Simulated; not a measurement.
# λ, α²F and ρ(T) of YAlB in the AlB2 type

The plan: relax YAlB in the AlB2 type, check its phonons, and, if the lattice is stable, compute its Eliashberg function and ρ(T).

Calculated with an electronic-structure code; DFT PBE, scalar-relativistic, plane waves, PAW; PAW set soft_1.

This is a report of a sequence of runs, with most program output left out.

The structure was built from a prototype and need not be the compound's stable phase.

## Step 1: Starting point

It takes space group P-6m2 (No. 187, hexagonal). Conventional cell: a = 3.965 Å, b = 3.965 Å, c = 4.163 Å, α = 90.00°, β = 90.00°, γ = 120.00°. Y has 6 B at 3.09 Å and 6 Al at 3.09 Å nearest. B has 3 Al at 2.29 Å and 6 Y at 3.09 Å nearest. Nearest to Al lie 3 B at 2.29 Å and 6 Y at 3.09 Å. Farther neighbours are not listed.

As a file:

```
Y B Al
1.0
     3.96510    0.00000    0.00000
    -1.98255    3.43388    0.00000
     0.00000    0.00000    4.16335
Y B Al
1 1 1
Direct
  0.00000 0.00000 0.00000
  0.33333 0.66667 0.50000
  0.66667 0.33333 0.50000
```

## Step 2: Rough relaxation

The start is far from rest, so a relaxation with loose thresholds does the first part.

input.yaml reads:

```yaml
crystal:
  lattice:
    - [3.9651, 0.0, 0.0]
    - [-1.98255, 3.43388, 0.0]
    - [0.0, 0.0, 4.16335]
  atoms:
    - { symbol: "Y", position: [0.0, 0.0, 0.0] }
    - { symbol: B, position: [0.33333333, 0.66666667, 0.5] }
    - { symbol: Al, position: [0.66666667, 0.33333333, 0.5] }
kpoints:
  mp_grid: { grid: [6, 6, 6] }
hamiltonian:
  xc: pbe
  pseudopotentials: { kind: paw, paw: { folder: soft_1 } }
scf:
  occupations: { method: gaussian, width: 0.1 }
output:
  forces: true
  stress: true
  eigenvalues: true
relax:
  adjacent_minimum: "off"
  f_tol: 0.05
  max_steps: 80
  cell: { stress_tol: 0.5 }
```

On the command line:

```console
$ dft run input.yaml --threads 4 --pin off --max-ram 12288MiB --backend cpu --events-out ev --progress --plain --runs-dir out
```

The job ended after 4 s (4 threads of Intel Xeon at 2.80GHz (Skylake/Cascade Lake), shared host; peak memory 0.43 GiB; 14 s of CPU time).

Step by step:

| step | energy less that of the first step (eV) | largest force component (eV/Å) | pressure (GPa) | volume (Å³) |
| --- | --- | --- | --- | --- |
| 1 | 0.0000 | 0.0000 | -10.36 | 56.69 |
| 2 | -0.2380 | 0.0000 | 2.41 | 49.06 |
| 3 | -0.2499 | 0.0000 | -0.41 | 50.57 |
| 4 | -0.2512 | 0.0000 | -0.09 | 50.34 |
| 5* | -0.2503 | 0.0000 | -0.11 | 50.34 |

Relaxation steps marked * repeat the geometry before them on a plane-wave basis chosen anew for their cell, so energy and pressure can jump there.

The run keeps the 12 symmetry operations that it works with, so distortions that break them were not tested.

| conventional cell, symmetrised | before | after | change |
| --- | --- | --- | --- |
| a (Å) | 3.965 | 3.776 | -4.8 % |
| b (Å) | 3.965 | 3.776 | -4.8 % |
| c (Å) | 4.163 | 4.076 | -2.1 % |
| volume (Å³/atom) | 18.90 | 16.78 | -11.2 % |

Final coordinates:

```cif
data_structure
_symmetry_space_group_name_H-M 'P 1'
_symmetry_Int_Tables_number 1
_cell_length_a 3.7764
_cell_length_b 3.7764
_cell_length_c 4.0758
_cell_angle_alpha 90.000
_cell_angle_beta 90.000
_cell_angle_gamma 120.000
_cell_volume 50.34
loop_
_atom_site_label
_atom_site_type_symbol
_atom_site_fract_x
_atom_site_fract_y
_atom_site_fract_z
_atom_site_occupancy
Y1 Y 0.00000 0.00000 0.00000 1
B2 B 0.33333 0.66667 0.50000 1
Al3 Al 0.66667 0.33333 0.50000 1
```

This step gave:

```
pressure          : -0.1094 GPa
volume per atom   : 16.78 Å³/atom
metallic on mesh  : yes
gap on the k-mesh : 0 eV
```

The largest force is now zero by symmetry and the largest stress component 0.13 GPa.

## Step 3: Relaxing cell and atoms

Lattice constant and positions set the bands and the force constants, so the cell is relaxed first.

input.yaml, the sections that differ from step 2:

```yaml
crystal:
  lattice:
    - [3.7763610256, 0.0, 0.0]
    - [-1.8881805128, 3.2704245821, 0.0]
    - [0.0, 0.0, 4.0757661655]
  atoms:
    - { symbol: "Y", position: [0.0, 0.0, 0.0] }
    - { symbol: B, position: [0.3333333333, 0.6666666667, 0.5] }
    - { symbol: Al, position: [0.6666666667, 0.3333333333, 0.5] }
kpoints:
  mp_grid: { grid: [9, 9, 8] }
relax:
  adjacent_minimum: "off"
  f_tol: 0.005
  max_steps: 80
  cell: { stress_tol: 0.05 }
# hamiltonian, scf, output: as in step 2
```

The job ended after 6.1 s (4 threads; peak memory 0.47 GiB).

Little changed from the start: no atom moved by 0.005 Å and no cell edge by 0.1 %.

Numbers from this step:

* pressure: 9.51e-4 GPa
* volume per atom: 16.77 Å³/atom

The largest force is now zero by symmetry and the largest stress component 0.0019 GPa.

## Step 4: Relaxing tightly for phonons

No force is left; the cell is relaxed once more with another smearing and tight thresholds.

input.yaml, the sections that differ from step 3:

```yaml
crystal:
  lattice:
    - [3.7759028719, 0.0, 0.0]
    - [-1.887951436, 3.2700278093, 0.0]
    - [0.0, 0.0, 4.0744573275]
  atoms:
    - { symbol: "Y", position: [0.0, 0.0, 0.0] }
    - { symbol: B, position: [0.3333333333, 0.6666666667, 0.5] }
    - { symbol: Al, position: [0.6666666667, 0.3333333333, 0.5] }
scf:
  occupations: { method: methfessel_paxton, width: 0.2 }
relax:
  adjacent_minimum: "off"
  f_tol: 0.001
  max_steps: 60
  cell: { stress_tol: 0.01 }
# kpoints, hamiltonian, output: as in step 3
```

Run time: 5.7 s. Hardware: 4 threads; peak memory 0.47 GiB; 21 s of CPU time.

Little changed from the start: no atom moved by 0.005 Å and no cell edge by 0.1 %.

This step gave:

- pressure: 5.34e-4 GPa

The largest force is now zero by symmetry and the largest stress component 8.2e-4 GPa, small enough for phonons.

## Step 5: Lattice stability: q 2×2×2, k 6×6×4

Before any scattering is computed, the phonons show whether the structure is a minimum.

input.yaml reads:

```yaml
crystal:
  lattice:
    - [3.7759400099, 0.0, 0.0]
    - [-1.887970005, 3.2700599717, 0.0]
    - [0.0, 0.0, 4.0738617149]
  atoms:
    - { symbol: "Y", position: [0.0, 0.0, 0.0] }
    - { symbol: B, position: [0.3333333333, 0.6666666667, 0.5] }
    - { symbol: Al, position: [0.6666666667, 0.3333333333, 0.5] }
kpoints:
  mp_grid: { grid: [6, 6, 4] }
hamiltonian:
  xc: pbe
  pseudopotentials: { kind: paw, paw: { folder: soft_1 } }
scf:
  occupations: { method: methfessel_paxton, width: 0.2 }
output:
  eigenvalues: true
phonons:
  method: dfpt
  qmesh: [2, 2, 2]
  temperatures: { t_max: 1000, t_step: 50 }
  qpath:
    path:
      - [[0.0, 0.0, 0.0], [0.5, 0.0, 0.0], [0.33333333, 0.33333333, 0.0], [0.0, 0.0, 0.0], [0.0, 0.0, 0.5], [0.5, 0.0, 0.5], [0.33333333, 0.33333333, 0.5], [0.0, 0.0, 0.5]]
      - [[0.5, 0.0, 0.5], [0.5, 0.0, 0.0]]
      - [[0.33333333, 0.33333333, 0.5], [0.33333333, 0.33333333, 0.0]]
    npoints: 10
```

The job ended after 15 s (4 threads; peak memory 0.55 GiB).

This step gave:

| Quantity | Value |
| --- | --- |
| zero point energy | 0.1594 eV/cell |
| share of imaginary modes in the plain interpolation between solved wavevectors | 0 |
| highest frequency, solved or plainly interpolated | 560.1 cm⁻¹ |
| Debye temperature (second moment) | 606 K |

Solved on the 2×2×2 mesh alone; all other wavevectors are interpolated. Phonon branches along the path, in cm⁻¹:

| point | branch 1 | branch 2 | branch 3 | branch 4 | branch 5 | branch 6 | branch 7 | branch 8 | branch 9 |
| --- | --- | --- | --- | --- | --- | --- | --- | --- | --- |
| Γ | 0 | 0 | 0 | 167 | 244 | 244 | 318 | 560 | 560 |
| halfway | 88 | 105 | 130 | 198 | 252 | 296 | 308 | 553 | 556 |
| M | 113 | 150 | 155 | 231 | 269 | 294 | 368 | 543 | 544 |
| halfway | 126 | 155 | 158 | 234 | 284 | 292 | 368 | 529 | 552 |
| K | 134 | 160 | 162 | 239 | 289 | 300 | 370 | 519 | 554 |
| halfway | 104 | 118 | 138 | 206 | 259 | 306 | 309 | 548 | 557 |
| Γ | 0 | 0 | 0 | 167 | 244 | 244 | 318 | 560 | 560 |
| halfway | 89 | 89 | 113 | 204 | 228 | 228 | 288 | 554 | 554 |
| A | 144 | 144 | 179 | 199 | 199 | 235 | 242 | 549 | 549 |
| halfway | 124 | 140 | 145 | 225 | 245 | 257 | 306 | 540 | 551 |
| L | 108 | 119 | 136 | 249 | 250 | 271 | 382 | 531 | 550 |
| halfway | 97 | 102 | 139 | 255 | 269 | 285 | 373 | 524 | 554 |
| H | 80 | 96 | 141 | 261 | 266 | 321 | 360 | 517 | 558 |
| halfway | 119 | 130 | 140 | 248 | 248 | 259 | 317 | 538 | 551 |
| A | 144 | 144 | 179 | 199 | 199 | 235 | 242 | 549 | 549 |
| jump to L | 108 | 119 | 136 | 249 | 250 | 271 | 382 | 531 | 550 |
| halfway | 119 | 124 | 152 | 243 | 260 | 279 | 376 | 537 | 547 |
| M | 113 | 150 | 155 | 231 | 269 | 294 | 368 | 543 | 544 |
| jump to H | 80 | 96 | 141 | 261 | 266 | 321 | 360 | 517 | 558 |
| halfway | 123 | 135 | 137 | 250 | 277 | 312 | 365 | 518 | 556 |
| K | 134 | 160 | 162 | 239 | 289 | 300 | 370 | 519 | 554 |

Lowest modes at the softest wavevector of the mesh. Modes at q = (0.500, 0.500, 0.500), with each element's share of the kinetic energy:

| mode | frequency (cm⁻¹) | Y % | B % | Al % |
| --- | --- | --- | --- | --- |
| 1 | 107.8 | 74 | 4 | 22 |
| 2 | 118.9 | 92 | 0 | 8 |
| 3 | 136.1 | 100 | 0 | 0 |
| 4 | 248.8 | 0 | 26 | 74 |
| 5 | 250.4 | 1 | 69 | 30 |
| 6 | 271.4 | 25 | 27 | 48 |

Displacements in mode 1 (107.8 cm⁻¹), the largest set to 1, in the home cell:
```
Y1   0.87 -0.50  0.00
B2   0.00  0.00  0.68
Al3  0.00  0.00  1.00
```

Displacements in mode 6 (271.4 cm⁻¹), the largest set to 1, in the home cell:
```
Y1   0.29 -0.17  0.00
B2   0.00  0.00 -1.00
Al3  0.00  0.00 -0.84
```

Among the solved wavevectors the lowest mode, translations apart, is 108 cm⁻¹, so these are real on this k mesh.

## Step 6: Resistivity: q 2×2×2, k 6×6×4, scattering 8×8×8

A first run on coarse meshes.

Changes to input.yaml since step 5:

```diff
@@ -28 +28,6 @@
     npoints: 10
+  electrical_resistivity:
+    mesh: [8, 8, 8]
+    temperatures: [20.0, 50.0, 77.0, 100.0, 150.0, 200.0, 300.0, 400.0, 600.0, 800.0]
+  superconductivity: { mesh: [8, 8, 8], eliashberg_equations: false }
+  electron_occupations: "off"
```

Wall time 29 s (4 threads); peak memory 0.79 GiB.

Numbers from this step:

```
resistivity at 300 K                 : 27.29 μΩ cm, mean of the axes
coupling constant λ                  : 0.3839
density of states at the Fermi level : 0.5698 states/eV a spin and cell
log mean phonon energy ħω_log        : 23.69 meV
transport coupling constant λ_tr     : 0.3982, 0.3982, 0.455 (xx, yy, zz)
Drude plasma energy                  : 4.047, 4.047, 4.092 eV (xx, yy, zz)
resistivity times mean free path     : 16.54, 16.54, 16.09 × 10⁻¹⁶ Ω m² (xx, yy, zz)
second-moment phonon energy ħω₂      : 30.59 meV
```

Phonon-limited, linearised Boltzmann equation on a 8x8x8 mesh. The resistivity by temperature; values in μΩ cm:

| temperature (K) | along x | along z |
| --- | --- | --- |
| 20 | 0.00690 | 0.00699 |
| 50 | 0.742 | 0.771 |
| 77 | 2.67 | 2.83 |
| 100 | 4.84 | 5.23 |
| 150 | 10.1 | 11.2 |
| 200 | 15.5 | 17.4 |
| 300 | 26.3 | 29.3 |
| 400 | 36.8 | 41 |
| 600 | 57.6 | 64.0 |
| 800 | 78.0 | 87.1 |

By its own test the run is not converged in the mesh. λ = 0.384 and 27.3 μΩ cm at 300 K. The run's own test puts 47 % between its two finest meshes on the component of the resistivity at 300 K that moves most, so it is not converged.

## Step 7: Electron–phonon run: q 3×3×2, k 6×6×6, scattering 12×12×8

The next rung changes the q mesh, which sets the reach of the force constants and couplings; the k mesh of the density and its response; the scattering mesh, which samples the Fermi surface; the phonon self-energy between the q points, now taken in.

Changes to input.yaml since step 6:

```diff
@@ -10,3 +10,3 @@
 kpoints:
-  mp_grid: { grid: [6, 6, 4] }
+  mp_grid: { grid: [6, 6, 6] }
 hamiltonian:
@@ -20,3 +20,3 @@
   method: dfpt
-  qmesh: [2, 2, 2]
+  qmesh: [3, 3, 2]
   temperatures: { t_max: 1000, t_step: 50 }
@@ -29,5 +29,4 @@
   electrical_resistivity:
-    mesh: [8, 8, 8]
+    mesh: [12, 12, 8]
     temperatures: [20.0, 50.0, 77.0, 100.0, 150.0, 200.0, 300.0, 400.0, 600.0, 800.0]
-  superconductivity: { mesh: [8, 8, 8], eliashberg_equations: false }
-  electron_occupations: "off"
+  superconductivity: { mesh: [12, 12, 8] }
```

It took 2.5 min on 4 threads; peak memory 2.6 GiB.

Numbers from this step:

```yaml
zero_point_energy: 0.1626 eV/cell
highest_frequency_solved_or_plainly_interpolated: 584.7 cm⁻¹
debye_temperature_second_moment: 617 K
resistivity_at_300_k: 26.85 μΩ cm, mean of the axes
coupling_constant_lambda: 0.4338
density_of_states_at_the_fermi_level: 0.5927 states/eV a spin and cell
log_mean_phonon_energy_omega_log: 23.38 meV
transport_coupling_constant_lambda_tr: 0.4334, 0.4334, 0.5121 (xx, yy, zz)
drude_plasma_energy: 4.548, 4.548, 3.964 eV (xx, yy, zz)
resistivity_times_mean_free_path: 13.65, 13.65, 17.72 × 10⁻¹⁶ Ω m² (xx, yy, zz)
second_moment_phonon_energy_omega: 30.30 meV
```

The Eliashberg function α²F has structure finer than the step of the table below, so its rows give means over 2.5 meV, whole bins alone (the curve runs from 0.283 to 72.2 meV). Peaks (meV: height): α²F 16.14: 0.268, 17.27: 0.285, 18.97: 0.332, 29.73: 0.259, 33.69: 0.582, 70.50: 0.327; α²F tr 13.31: 0.234, 16.14: 0.315, 17.84: 0.309, 18.97: 0.368, 29.73: 0.237, 33.69: 0.567, 70.50: 0.328.

The Eliashberg function α²F by phonon energy; means over each step:

| phonon energy (meV) | α²F | α²F tr |
| --- | --- | --- |
| 2.5 | 3.8e-5 | 1.4e-6 |
| 5.0 | 6.4e-4 | 3.8e-4 |
| 7.5 | 0.00367 | 0.00381 |
| 10.0 | 0.0168 | 0.0221 |
| 12.5 | 0.114 | 0.131 |
| 15.0 | 0.176 | 0.201 |
| 17.5 | 0.240 | 0.266 |
| 20.0 | 0.0978 | 0.0982 |
| 22.5 | 0.0765 | 0.0687 |
| 25.0 | 0.0850 | 0.0880 |
| 27.5 | 0.150 | 0.150 |
| 30.0 | 0.218 | 0.202 |
| 32.5 | 0.181 | 0.190 |
| 35.0 | 0.353 | 0.349 |
| 37.5 | 0.0663 | 0.0772 |
| 40.0 | 0.0195 | 0.0175 |
| 42.5 | 0.0176 | 0.0151 |
| 45.0 | 0.0349 | 0.0314 |
| 47.5 | 0.00549 | 0.00531 |
| 50.0 | 0 | 0 |
| 52.5 | 0 | 0 |
| 55.0 | 0 | 0 |
| 57.5 | 0 | 0 |
| 60.0 | 0 | 0 |
| 62.5 | 0.0135 | 0.0163 |
| 65.0 | 0.0672 | 0.0795 |
| 67.5 | 0.121 | 0.134 |
| 70.0 | 0.196 | 0.202 |

By its own test the run is not converged in the mesh. λ = 0.434 and 26.9 μΩ cm at 300 K, against 0.384 and 27.3 in the run with q 2×2×2, k 6×6×4, scattering 8×8×8 (+13.0 % and -1.6 %). The run's own test puts 41 % between its two finest meshes on the component of the resistivity at 300 K that moves most, more than that change. By the run's own test λ moves by 15 % between its two finest scattering meshes.

## Step 8: Coupling and resistivity: scattering mesh 18×18×12

The next rung changes the scattering mesh, which samples the Fermi surface.

Changes to input.yaml since step 7:

```diff
@@ -29,4 +29,4 @@
   electrical_resistivity:
-    mesh: [12, 12, 8]
+    mesh: [18, 18, 12]
     temperatures: [20.0, 50.0, 77.0, 100.0, 150.0, 200.0, 300.0, 400.0, 600.0, 800.0]
-  superconductivity: { mesh: [12, 12, 8] }
+  superconductivity: { mesh: [18, 18, 12] }
```

Run time: 3 min. Hardware: 4 threads; peak memory 2.6 GiB; 11 min of CPU time.

This step gave:

```yaml
resistivity_at_300_k: 25.42 μΩ cm, mean of the axes
coupling_constant_lambda: 0.4505
density_of_states_at_the_fermi_level: 0.6126 states/eV a spin and cell
log_mean_phonon_energy_omega_log: 23.37 meV
transport_coupling_constant_lambda_tr: 0.4432, 0.4432, 0.5554 (xx, yy, zz)
drude_plasma_energy: 4.59, 4.59, 4.465 eV (xx, yy, zz)
resistivity_times_mean_free_path: 13.45, 13.45, 14.49 × 10⁻¹⁶ Ω m² (xx, yy, zz)
```

Resistivity, by row:

| T (K) | ρ_xx (μΩ cm) | ρ_yy | ρ_zz | ρ by Ziman's lowest order, mean | ρ by relaxation times, mean | within 2 % of the coarser mesh |
| --- | --- | --- | --- | --- | --- | --- |
| 20 | 0.00716 | 0.00716 | 0.008143 | 0.02124 | 0.008894 | no |
| 50 | 0.67 | 0.67 | 0.8198 | 1.02 | 0.6873 | no |
| 77 | 2.362 | 2.362 | 3.004 | 3.056 | 2.399 | no |
| 100 | 4.244 | 4.244 | 5.533 | 5.196 | 4.349 | no |
| 150 | 8.82 | 8.82 | 11.78 | 10.27 | 9.171 | no |
| 200 | 13.55 | 13.55 | 18.13 | 15.47 | 14.15 | no |
| 300 | 22.9 | 22.9 | 30.47 | 25.73 | 23.95 | no |
| 400 | 32.03 | 32.03 | 42.45 | 35.8 | 33.5 | no |
| 600 | 49.88 | 49.88 | 66.09 | 55.66 | 52.21 | no |
| 800 | 67.53 | 67.53 | 89.84 | 75.47 | 70.82 | no |

By its own test the run is not converged in the mesh. λ = 0.451 and 25.4 μΩ cm at 300 K, against 0.434 and 26.9 in the run with q 3×3×2, k 6×6×6, scattering 12×12×8 (+3.8 % and -5.3 %). The run's own test puts 17 % between its two finest meshes on the component of the resistivity at 300 K that moves most, more than that change.

## Step 9: Electron–phonon run: q 3×3×2, k 9×9×8, scattering 12×12×12

The next rung changes the k mesh of the density and its response; the scattering mesh, which samples the Fermi surface.

Changes to input.yaml since step 8:

```diff
@@ -10,3 +10,3 @@
 kpoints:
-  mp_grid: { grid: [6, 6, 6] }
+  mp_grid: { grid: [9, 9, 8] }
 hamiltonian:
@@ -29,4 +29,4 @@
   electrical_resistivity:
-    mesh: [18, 18, 12]
+    mesh: [12, 12, 12]
     temperatures: [20.0, 50.0, 77.0, 100.0, 150.0, 200.0, 300.0, 400.0, 600.0, 800.0]
-  superconductivity: { mesh: [18, 18, 12] }
+  superconductivity: { mesh: [12, 12, 12] }
```

Elapsed: 3.6 min, on 4 threads; peak memory 2.6 GiB.

This step gave:

| Quantity | Value |
| --- | --- |
| zero point energy | 0.1624 eV/cell |
| highest frequency, solved or plainly interpolated | 586.1 cm⁻¹ |
| Debye temperature (second moment) | 618 K |
| resistivity at 300 K | 25.69 μΩ cm, mean of the axes |
| coupling constant λ | 0.4501 |
| density of states at the Fermi level | 0.6165 states/eV a spin and cell |
| log mean phonon energy ħω_log | 23.39 meV |
| transport coupling constant λ_tr | 0.4459, 0.4459, 0.5534 (xx, yy, zz) |
| Drude plasma energy | 4.516, 4.516, 4.447 eV (xx, yy, zz) |
| resistivity times mean free path | 13.97, 13.97, 14.32 × 10⁻¹⁶ Ω m² (xx, yy, zz) |
| second-moment phonon energy ħω₂ | 30.34 meV |

[end of part 1 of 2]

[Logs are printed without paths, hosts, clocks, repeated set-up lines and the standing remarks that a program may print on its own settings, such as how far it seeks lower states.]

[Hosts, paths, dates, database ids (printed as entryN), source tags and the programs' standing remarks are cut or masked in the printed files.]
